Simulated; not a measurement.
# Simulated STM of Fe(100)-(3x1)-Bi, hollow site

What would an STM show on Fe(100)-(3x1)-Bi, hollow site at several biases?

Method: plane-wave DFT, PBE, built-in PAW, in the first sound run; inputs show where later runs differ.

**1. Set-up**

The cell holds 16 atoms: 15 Fe and 1 Bi. Cell: a = 8.610 Å, b = 2.870 Å, c = 24.749 Å, α = 90.0°, β = 90.0°, γ = 90.0°. Vacuum lies along c.

**2. Relaxation**

The structure is relaxed first, because levels and dipoles at a surface follow the positions of the outer atoms.

Contents of input.yaml:

```yaml
crystal:
  lattice:
    - [8.61, 0.0, 0.0]
    - [0.0, 2.87, 0.0]
    - [0.0, 0.0, 24.7487682793]
  atoms:
    - { symbol: Fe, position: [0.0, 0.0, 0.3434514358], spin: 2.5 }
    - { symbol: Fe, position: [0.33333333, 0.0, 0.3434514358], spin: 2.5 }
    - { symbol: Fe, position: [0.66666667, 0.0, 0.3434514358], spin: 2.5 }
    - { symbol: Fe, position: [0.16666667, 0.5, 0.4014341194], spin: 2.5 }
    - { symbol: Fe, position: [0.5, 0.5, 0.4014341194], spin: 2.5 }
    - { symbol: Fe, position: [0.83333333, 0.5, 0.4014341194], spin: 2.5 }
    - { symbol: Fe, position: [0.0, 0.0, 0.459416803], spin: 2.5 }
    - { symbol: Fe, position: [0.33333333, 0.0, 0.459416803], spin: 2.5 }
    - { symbol: Fe, position: [0.66666667, 0.0, 0.459416803], spin: 2.5 }
    - { symbol: Fe, position: [0.16666667, 0.5, 0.5173994865], spin: 2.5 }
    - { symbol: Fe, position: [0.5, 0.5, 0.5173994865], spin: 2.5 }
    - { symbol: Fe, position: [0.83333333, 0.5, 0.5173994865], spin: 2.5 }
    - { symbol: Fe, position: [0.0, 0.0, 0.5753821701], spin: 2.5 }
    - { symbol: Fe, position: [0.33333333, 0.0, 0.5753821701], spin: 2.5 }
    - { symbol: Fe, position: [0.66666667, 0.0, 0.5753821701], spin: 2.5 }
    - { symbol: Bi, position: [0.1666666667, 0.5, 0.6565485642] }
magnetization:
  spin_polarized: true
kpoints:
  mp_grid: { grid: [4, 10, 1] }
hamiltonian:
  xc: pbe
scf:
  occupations: { method: fermi_dirac, width: 0.1 }
  convergence: { dr2_threshold: 1.0e-08 }
efield:
  axis: 3
  dipole_correction: true
  ramp_position: 0.97
  ramp_width: 0.06
relax:
  f_tol: 0.015
  max_steps: 90
  constraints: [{ sites: [0, 1, 2, 3, 4, 5] }]
output:
  write_potential: true
  write_density: true
  volumetric_format: npy
```

The run is started by

```console
$ dft run input.yaml --threads 4 --pin off --max-ram 12288MiB --backend cpu --events-out ev --progress --plain --runs-dir out
```

Numbers of over 12 decimals in the logs are rounded to 6 here.

What it wrote:

```text
Engine: dft, aarch64-unknown-linux-gnu
Pseudopotentials: kind: paw
Pseudopotential: Fe, paw, valence charge 16, recommended cutoff 420 eV (normal), Fe.paw
Pseudopotential: Bi, paw, valence charge 15, recommended cutoff 420 eV (normal), Bi.paw
Functional definition: PBE
  parameter kappa = 0.804
  parameter beta = 0.066725
  exchange = pbe_x(kappa = kappa, mu = beta*pi^2/3)
  correlation = pbe_c(beta = beta)
Crystal: 16 atoms, lattice volume = 611.559 Å³
Basis set: ecut = 420 eV, 11967 PW (Γ), exchange–correlation on 120×40×360 points (8 copies of the dense FFT grid, shifted against one another)
Bands: 176, of which v1, the nominal top of the filled ones, is band 128 counted from 1 (127 counted from 0)
Symmetry: 4 space group operations
k-points: 18 of 40
Non-local potential: Fe, projectors of the file, l = 0: 3, l = 1: 2, l = 2: 3, l = 3: 1
Non-local potential: Bi, projectors of the file, l = 0: 2, l = 1: 2, l = 2: 2, l = 3: 2
PAW form: soft (Blöchl's): semilocal exchange-correlation on the pseudo side does not see the compensation charge
PAW one-centre angular grid: Fe, 590 points (default); XC on 64 Gauss nodes
PAW one-centre angular grid: Bi, 590 points (default); XC on 64 Gauss nodes
Initial density: superposition of atomic densities (neutral atoms: chi_scale 0, normalization atom)
Starting moments: Σ|m| = 37.5 μB on 15 of 16 sites
Initial wavefunctions: pseudopotential atomic-orbital guess
Functional: x = pbe(κ = 0.804, μ = 0.219515), c = pbe(β = 0.066725)
SCF iter   1: F=—  HF=-79594.495449 eV  |F-HF|=—  |Δ(HF+E_count)|=         —  Δρ=3.99e-2 (↑1.64e-2 ↓3.99e-2)  dr2=5.74e1  dr2_m=2.82e0  M=37.154 μB ∫|m|=37.800 μB  β_m=1.00  ethr=3.10e-3  p=0.000 e·Å  D=6.56e-7 V/Å  ΔV_dip=-0.00 eV  dr2_dipole=2.00e0  V_vac-E_F(+/−)=7.23/7.23 eV  ⟨swp⟩=8.8  Hψ=31484  notcnv=0  defer=386
Mixer restart at iter 1: flushing history
efield: sawtooth ramp at fractional position 0.9700 (set: `efield.ramp_position`, or a place that a band, a saddle search or an elastic batch's reference lends), width 0.0600; the density the first Hamiltonian is built on has a dipole p = 0.000 e·Å; the dipole correction subtracts the counter field D = 6.56e-7 V/Å, which shifts the + side's vacuum level by -0.00 eV against the − side's; the planar-averaged density in the ramp window peaks in size at 6.6e-6 e/Å³
preconditioner: auto → LDOS  [metal: Δε(μ)=0.001 eV  Ē_g=7.737 eV  σ=0.100 eV  W_gap=0.00  n_scr=122 (ndim 8)  ℏωp=17.4 eV  f_vac=0.590  D(μ)=20.39/eV (n_scr^D=150)]
spin=Collinear: LDOS preconditioning applied to the charge; magnetization (m = ρ↑ − ρ↓) channel mixes plain (no charge-response kernel on spin).
SCF iter   2: F=—  HF=-79589.187791 eV  |F-HF|=—  |Δ(HF+E_count)|=    5.31e0  Δρ=1.41e-2 (↑1.41e-2 ↓1.00e-2)  dr2=1.27e1  dr2_m=3.67e-1  M=37.651 μB ∫|m|=39.174 μB  β_m=0.36  ethr=3.10e-3  p=-0.017 e·Å  D=-5.02e-3 V/Å  ΔV_dip=0.12 eV  dr2_dipole=5.22e-1  V_vac-E_F(+/−)=5.86/5.74 eV  ⟨swp⟩=2.7  Hψ=10662  notcnv=0  defer=597
density mixer auto → msr1: a metal under ldos (density of states about μ 2.54 of a free-electron gas's, 122 screened modes)
SCF iter   3: F=—  HF=-79593.498194 eV  |F-HF|=—  |Δ(HF+E_count)|=    4.31e0  Δρ=6.49e-3 (↑6.49e-3 ↓4.07e-3)  dr2=1.07e0  dr2_m=7.53e-2  M=37.707 μB ∫|m|=39.607 μB  β_m=0.44  ethr=3.10e-3  p=-0.008 e·Å  D=-2.26e-3 V/Å  ΔV_dip=0.06 eV  dr2_dipole=5.44e-2  V_vac-E_F(+/−)=4.67/4.61 eV  ⟨swp⟩=2.3  Hψ=8681  notcnv=0  defer=602
SCF iter   4: F=—  HF=-79596.100591 eV  |F-HF|=—  |Δ(HF+E_count)|=    2.60e0  Δρ=3.90e-3 (↑3.90e-3 ↓3.05e-3)  dr2=9.06e-2  dr2_m=4.70e-2  M=38.025 μB ∫|m|=40.045 μB  β_m=0.64  ethr=4.20e-4  p=0.009 e·Å  D=2.59e-3 V/Å  ΔV_dip=-0.06 eV  dr2_dipole=9.74e-3  V_vac-E_F(+/−)=4.03/4.09 eV  ⟨swp⟩=2.5  Hψ=9846  notcnv=0  defer=600
SCF iter   5: F=—  HF=-79596.961850 eV  |F-HF|=—  |Δ(HF+E_count)|=         —  Δρ=4.89e-3 (↑4.89e-3 ↓3.61e-3)  dr2=8.05e-2  dr2_m=9.19e-2  M=38.853 μB ∫|m|=40.878 μB  β_m=0.64  ethr=3.55e-5  p=0.008 e·Å  D=2.27e-3 V/Å  ΔV_dip=-0.06 eV  dr2_dipole=1.74e-2  V_vac-E_F(+/−)=3.91/3.97 eV  ⟨swp⟩=2.4  Hψ=12925  notcnv=0  defer=597
SCF iter   6: F=—  HF=-79596.987030 eV  |F-HF|=—  |Δ(HF+E_count)|=   2.52e-2  Δρ=1.64e-3 (↑1.64e-3 ↓1.25e-3)  dr2=5.93e-3  dr2_m=1.09e-2  M=38.809 μB ∫|m|=40.896 μB  β_m=0.81  ethr=3.16e-5  p=-0.003 e·Å  D=-8.80e-4 V/Å  ΔV_dip=0.02 eV  dr2_dipole=1.86e-3  V_vac-E_F(+/−)=3.89/3.87 eV  ⟨swp⟩=2.1  Hψ=9208  notcnv=0  defer=599
SCF iter   7: F=—  HF=-79596.989353 eV  |F-HF|=—  |Δ(HF+E_count)|=   2.32e-3  Δρ=9.32e-4 (↑9.32e-4 ↓6.51e-4)  dr2=5.67e-3  dr2_m=1.93e-3  M=38.876 μB ∫|m|=40.985 μB  β_m=0.75  ethr=2.33e-6  p=-0.011 e·Å  D=-3.12e-3 V/Å  ΔV_dip=0.08 eV  dr2_dipole=2.00e-5  V_vac-E_F(+/−)=3.93/3.85 eV  ⟨swp⟩=3.1  Hψ=12552  notcnv=0  defer=599
SCF iter   8: F=—  HF=-79596.988347 eV  |F-HF|=—  |Δ(HF+E_count)|=   1.01e-3  Δρ=3.93e-4 (↑3.93e-4 ↓1.89e-4)  dr2=1.28e-3  dr2_m=1.80e-4  M=38.860 μB ∫|m|=40.974 μB  β_m=0.62  ethr=2.22e-6  p=-0.012 e·Å  D=-3.45e-3 V/Å  ΔV_dip=0.09 eV  dr2_dipole=4.72e-5  V_vac-E_F(+/−)=3.94/3.85 eV  ⟨swp⟩=2.1  Hψ=10966  notcnv=0  defer=599
SCF iter   9: F=—  HF=-79596.987986 eV  |F-HF|=—  |Δ(HF+E_count)|=   3.62e-4  Δρ=1.15e-4 (↑1.15e-4 ↓6.13e-5)  dr2=7.79e-5  dr2_m=2.49e-5  M=38.865 μB ∫|m|=40.980 μB  β_m=0.65  ethr=5.02e-7  p=-0.012 e·Å  D=-3.57e-3 V/Å  ΔV_dip=0.09 eV  dr2_dipole=2.35e-6  V_vac-E_F(+/−)=3.94/3.85 eV  ⟨swp⟩=2.6  Hψ=11223  notcnv=0  defer=599
SCF iter  10: F=—  HF=-79596.988025 eV  |F-HF|=—  |Δ(HF+E_count)|=   3.91e-5  Δρ=4.13e-5 (↑4.13e-5 ↓3.33e-5)  dr2=2.40e-5  dr2_m=3.51e-6  M=38.868 μB ∫|m|=40.985 μB  β_m=0.73  ethr=3.05e-8  p=-0.012 e·Å  D=-3.56e-3 V/Å  ΔV_dip=0.09 eV  dr2_dipole=5.36e-6  V_vac-E_F(+/−)=3.94/3.85 eV  ⟨swp⟩=2.9  Hψ=10202  notcnv=0  defer=599
SCF iter  11: F=—  HF=-79596.988036 eV  |F-HF|=—  |Δ(HF+E_count)|=   1.19e-5  Δρ=3.87e-5 (↑3.87e-5 ↓1.65e-5)  dr2=1.13e-5  dr2_m=1.25e-6  M=38.872 μB ∫|m|=40.988 μB  β_m=0.59  ethr=9.40e-9  p=-0.012 e·Å  D=-3.51e-3 V/Å  ΔV_dip=0.09 eV  dr2_dipole=1.71e-7  V_vac-E_F(+/−)=3.94/3.85 eV  ⟨swp⟩=2.2  Hψ=10674  notcnv=0  defer=599
SCF iter  12: F=—  HF=-79596.988033 eV  |F-HF|=—  |Δ(HF+E_count)|=   3.74e-6  Δρ=1.20e-5 (↑1.20e-5 ↓6.52e-6)  dr2=9.71e-7  dr2_m=2.58e-7  M=38.871 μB ∫|m|=40.987 μB  β_m=0.55  ethr=4.45e-9  p=-0.012 e·Å  D=-3.51e-3 V/Å  ΔV_dip=0.09 eV  dr2_dipole=5.36e-8  V_vac-E_F(+/−)=3.94/3.85 eV  ⟨swp⟩=2.4  Hψ=10749  notcnv=0  defer=599
[...]
SCF iter   3: F=—  HF=-79597.144565 eV  |F-HF|=—  |Δ(HF+E_count)|=   1.17e-6  Δρ=4.05e-5 (↑4.05e-5 ↓1.93e-5)  dr2=1.64e-5  dr2_m=1.88e-6  M=38.729 μB ∫|m|=40.657 μB  β_m=0.59  ethr=1.99e-8  p=-0.010 e·Å  D=-2.86e-3 V/Å  ΔV_dip=0.07 eV  dr2_dipole=3.55e-6  V_vac-E_F(+/−)=3.91/3.84 eV  ⟨swp⟩=1.6  Hψ=6718  notcnv=0  defer=605
SCF iter   4: F=—  HF=-79597.144572 eV  |F-HF|=—  |Δ(HF+E_count)|=   7.41e-6  Δρ=1.03e-5 (↑7.30e-6 ↓1.03e-5)  dr2=2.16e-6  dr2_m=2.61e-7  M=38.729 μB ∫|m|=40.657 μB  β_m=0.65  ethr=6.43e-9  p=-0.010 e·Å  D=-2.86e-3 V/Å  ΔV_dip=0.07 eV  dr2_dipole=6.88e-8  V_vac-E_F(+/−)=3.91/3.84 eV  ⟨swp⟩=2.0  Hψ=9843  notcnv=0  defer=604
SCF iter   5: F=—  HF=-79597.144574 eV  |F-HF|=—  |Δ(HF+E_count)|=   1.57e-6  Δρ=1.44e-5 (↑1.44e-5 ↓4.72e-6)  dr2=6.27e-7  dr2_m=4.24e-7  M=38.728 μB ∫|m|=40.656 μB  β_m=0.62  ethr=8.49e-10  p=-0.010 e·Å  D=-2.86e-3 V/Å  ΔV_dip=0.07 eV  dr2_dipole=1.45e-8  V_vac-E_F(+/−)=3.91/3.84 eV  ⟨swp⟩=2.2  Hψ=10553  notcnv=0  defer=602
SCF iter   6: F=—  HF=-79597.144574 eV  |F-HF|=—  |Δ(HF+E_count)|=   1.20e-7  Δρ=4.81e-6 (↑4.81e-6 ↓2.15e-6)  dr2=1.00e-7  dr2_m=5.14e-8  M=38.729 μB ∫|m|=40.656 μB  β_m=0.65  ethr=2.46e-10  p=-0.010 e·Å  D=-2.86e-3 V/Å  ΔV_dip=0.07 eV  dr2_dipole=3.51e-11  V_vac-E_F(+/−)=3.91/3.84 eV  ⟨swp⟩=3.2  Hψ=13088  notcnv=0  defer=602
SCF iter   7: F=—  HF=-79597.144574 eV  |F-HF|=—  |Δ(HF+E_count)|=   3.59e-8  Δρ=2.12e-6 (↑2.12e-6 ↓1.46e-6)  dr2=3.02e-8  dr2_m=1.16e-8  M=38.728 μB ∫|m|=40.656 μB  β_m=0.66  ethr=3.94e-11  p=-0.010 e·Å  D=-2.86e-3 V/Å  ΔV_dip=0.07 eV  dr2_dipole=2.23e-9  V_vac-E_F(+/−)=3.91/3.84 eV  ⟨swp⟩=2.4  Hψ=11161  notcnv=0  defer=602
SCF iter   8: F=—  HF=-79597.144574 eV  |F-HF|=—  |Δ(HF+E_count)|=   2.16e-8  Δρ=9.41e-7 (↑9.41e-7 ↓5.04e-7)  dr2=4.87e-9  dr2_m=2.12e-9  M=38.728 μB ∫|m|=40.656 μB  β_m=0.65  ethr=1.18e-11  p=-0.010 e·Å  D=-2.86e-3 V/Å  ΔV_dip=0.07 eV  dr2_dipole=1.25e-14  V_vac-E_F(+/−)=3.91/3.84 eV  ⟨swp⟩=2.1  Hψ=10577  notcnv=0  defer=602
SCF iter   9: F=-79597.144574 eV  HF=-79597.144574 eV  |F-HF|=9.01e-9  |Δ(HF+E_count)|=   4.51e-9  Δρ=8.29e-7 (↑4.01e-7 ↓8.29e-7)  dr2=9.99e-9  dr2_m=5.59e-10  M=38.728 μB ∫|m|=40.656 μB  ethr=1.91e-12  p=-0.010 e·Å  D=-2.86e-3 V/Å  ΔV_dip=0.07 eV  dr2_dipole=3.42e-10  V_vac-E_F(+/−)=3.91/3.84 eV  ⟨swp⟩=6.8  Hψ=37495  notcnv=0
SCF 6 converged in 9 iterations: F = -79597.144574 eV  dr2 = 9.99e-9
relax step   6: F+E_penalty+E_count = -79597.14457396 eV  Δ(F+E_penalty+E_count) = -1.410e-4 eV  max|allowed force component| = 2.933e-3 eV/Å  Δτ_max = 0.0027 Å  (9 SCF iters, accepted)
NSCF: frozen V_eff on 18 k-points
the band table was solved once a step of the walk had ended and its energy, with any forces and stress, was formed, with the checks that follow a solve (29576 applications of the Hamiltonian). They found nothing against the state; the energy, forces and stress were not computed again (output.eigenvalues in the input reference)
WARN: The output density's exchange-correlation potential varies sharply where the density is thin. Do not read a vacuum level from v_tot or v_xc, or from such a field of the output density. On a cell that repeats whose density bears no net charge and no dipole along the vacuum's axis use v_es (v_loc + v_h of the components); under efield.dipole_correction with no amplitude use v_es + v_field, which holds any externa [...]
SCF converged after 9 iterations
Magnetization: 38.7284 μB (146.8642 up, 108.1358 down)
Absolute magnetization: 40.6610 μB (∫|ρ↑−ρ↓|, with the PAW one-centre terms)
Spin contamination: 0.7614 ħ² per cell (⟨S²⟩ above its minimum at these occupations)
Per-site moments (μB) at R_I (Å): [(2.969778, 1.025266), (2.969778, 1.025266), (2.970569, 1.025266), (2.382126, 1.022865), (2.389173, 1.014742), (2.389173, 1.014742), (2.489906, 1.021513), (2.489906, 1.021513), (2.438554, 1.014742), (2.571141, 1.035082), (2.246696, 0.984611), (2.246696, 0.984611), (2.544153, 0.984611), (2.544153, 0.984611), (2.926897, 1.013588), (-0.058560, 1.163782)]
Free energy (F): -79597.144574 eV
Harris-Foulkes:  -79597.144574 eV  (|F-HF|=9.01e-9)
Internal energy: -79596.594390 eV  (E = F + TS)
E sigma→0 (E₀):  -79596.869482 eV
Entropy (-TS):   -0.550184 eV (-34.386 meV/atom)
Fermi energy:    3.285356 eV
Dipole field:    D = -0.002874 V/Å  (p = -0.009712 e·Å, saw-weighted, corrected)
Work function:   Φ+ = 3.9138 eV   Φ− = 3.8427 eV
Levels:          The Fermi level and band energies are counted from a zero that moves with the ramp; work functions are not
--- Per-component energies (eV) ---
  E_band       = -7052.256545
  E_kinetic    = 5528.697404
  E_local      = -497911.850605  (includes V_loc(G=0)·N_el)
  E_nonlocal   = 3880.677492
  E_hartree    = 244328.991798
  E_xc         = -1900.620206
  E_vxc        = -2395.432945  (∫ρ·V_xc dr)
  E_paw        = -31184.381565  (= ΣΔE_a)
  E_vpaw       = -4811.807191  (= ΣTr[D̂ρ^β])
  E_aug_tail   = 0.011959  (compensation charges beyond the density's cutoff)
  E_efield     = 0.000014  (sawtooth field / dipole correction)
  E_vefield    = -0.551617  (∫n·V_field dr)
  E_ewald      = 197661.879319
  E_smearing   = -0.550184  (= −TS)
  E_closure    = -0.000000  (closes the sum)
  Σ components = -79597.144574   (vs F -79597.144574, Δ=0.00e0)
--- Forces (eV/Å), atoms counted from 1 ---
  atom   1  Fe     0.01169270     0.00000000     0.44024414
  atom   2  Fe    -0.01169270     0.00000000     0.44024414
  atom   3  Fe     0.00000000     0.00000000     0.40012090
  atom   4  Fe     0.00000000     0.00000000    -0.31470233
  atom   5  Fe    -0.13744179     0.00000000    -0.48174942
  atom   6  Fe     0.13744179     0.00000000    -0.48174942
  atom   7  Fe     0.00037622     0.00000000     0.00001341
  atom   8  Fe    -0.00037622     0.00000000     0.00001341
  atom   9  Fe     0.00000000     0.00000000     0.00173770
  atom  10  Fe     0.00000000     0.00000000    -0.00293304
  atom  11  Fe    -0.00070000     0.00000000    -0.00064673
  atom  12  Fe     0.00070000     0.00000000    -0.00064673
  atom  13  Fe    -0.00063360     0.00000000    -0.00093254
  atom  14  Fe     0.00063360     0.00000000    -0.00093254
  atom  15  Fe     0.00000000     0.00000000    -0.00011067
  atom  16  Bi     0.00000000     0.00000000     0.00207900
  max |Σ_I F_I| component: 4.93e-5 eV/Å
--- Band table (eV; the first three rows and the last of 36) ---
  k-point 0 ↑: bands = [... 124 lower, 1.8139, 1.8154, 1.8697, 1.8904, 1.9086, 1.9333, 1.9841, 1.9967, ... 44 higher]
  k-point 1 ↑: bands = [... 124 lower, 1.8318, 1.8500, 1.8652, 1.9300, 1.9305, 1.9365, 2.0024, 2.0558, ... 44 higher]
  k-point 2 ↑: bands = [... 124 lower, 1.8440, 1.8486, 1.8956, 1.9356, 1.9938, 2.0375, 2.0829, 2.1599, ... 44 higher]
  k-point 17 ↓: bands = [... 124 lower, 4.7298, 4.7738, 4.8050, 4.8448, 4.9323, 4.9705, 5.0041, 5.0066, ... 44 higher]
--- Relaxed structure (6 steps of the walk, 6 accepted, 0 SCFs on fresh bases) ---
  F+E_penalty+E_count = -79597.14457396 eV   max|allowed force component| = 2.933e-3 eV/Å
  atoms:
    - { symbol: Fe, position: [1.666666665789407e-9, 0.0, 0.343451] }
    - { symbol: Fe, position: [0.333333, 0.0, 0.343451] }
    - { symbol: Fe, position: [0.666667, 0.0, 0.343451] }
    - { symbol: Fe, position: [0.166667, 0.5, 0.401434] }
    - { symbol: Fe, position: [0.500000, 0.5, 0.401434] }
    - { symbol: Fe, position: [0.833333, 0.5, 0.401434] }
    - { symbol: Fe, position: [0.00167801, 0.0, 0.459590] }
    - { symbol: Fe, position: [0.331655, 0.0, 0.459590] }
    - { symbol: Fe, position: [0.666667, 0.0, 0.457612] }
    - { symbol: Fe, position: [0.166667, 0.5, 0.519785] }
    - { symbol: Fe, position: [0.503410, 0.5, 0.515087] }
    - { symbol: Fe, position: [0.829923, 0.5, 0.515087] }
    - { symbol: Fe, position: [-0.022689, 0.0, 0.572627] }
    - { symbol: Fe, position: [0.356023, 0.0, 0.572627] }
    - { symbol: Fe, position: [0.666667, 0.0, 0.572269] }
    - { symbol: Bi, position: [0.166667, 0.5, 0.645384] }
```

Run time: 22 min. Hardware: 4 threads of Arm Neoverse V1, shared host; peak memory 3.8 GiB; 88 min of CPU time.

Relaxation path:

| step | energy less that of the first step (eV) | largest force component (eV/Å) |
| --- | --- | --- |
| 1 | 0.0000 | 0.5397 |
| 2 | -0.0746 | 0.4249 |
| 3 | -0.1377 | 0.3342 |
| 4 | -0.1387 | 0.2109 |
| 5 | -0.1564 | 0.0315 |
| 6 | -0.1565 | 0.0029 |

The run keeps the 4 symmetry operations that it works with, so distortions that break them were not tested.

The atoms that moved most (Å):

```csv
atom,dx,dy,dz,length
Bi16,0.000,0.000,-0.276,0.276
Fe14,0.195,0.000,-0.068,0.207
Fe13,-0.195,0.000,-0.068,0.207
Fe15,0.000,0.000,-0.077,0.077
Fe11,0.029,0.000,-0.057,0.064
Fe12,-0.029,0.000,-0.057,0.064
Fe10,0.000,0.000,0.059,0.059
Fe9,0.000,0.000,-0.045,0.045
```

This step gave:

```yaml
energy_at_zero_smearing: -79596.8695 eV
total_moment: 38.73 μB
work_function_upper_face: 3.914 eV
work_function_lower_face: 3.843 eV
dipole_along_the_normal: -0.009712 e·Å
step_between_the_vacuum_levels: 0.07112 eV
```

Site moment by atom:

```
atom  site moment (μB)
 Fe1              2.97
 Fe2              2.97
 Fe3              2.97
 Fe4              2.38
 Fe5              2.39
 Fe6              2.39
 Fe7              2.49
 Fe8              2.49
 Fe9              2.44
Fe10              2.57
Fe11              2.25
Fe12              2.25
Fe13              2.54
Fe14              2.54
Fe15              2.93
Bi16             -0.06
```

The relaxation took 6 steps and lowered the energy by 0.16 eV; the largest force on the free atoms ends at 0.0029 eV/Å.

The work function of the upper face is 3.91 eV.

(Continued in part 2 of 4.)

[Logs are printed without paths, hosts, clocks, repeated set-up lines and the standing remarks that a program may print on its own settings, such as how far it seeks lower states.]

[Hosts, paths, dates, database ids (printed as entryN), source tags and the programs' standing remarks are cut or masked in the printed files.]
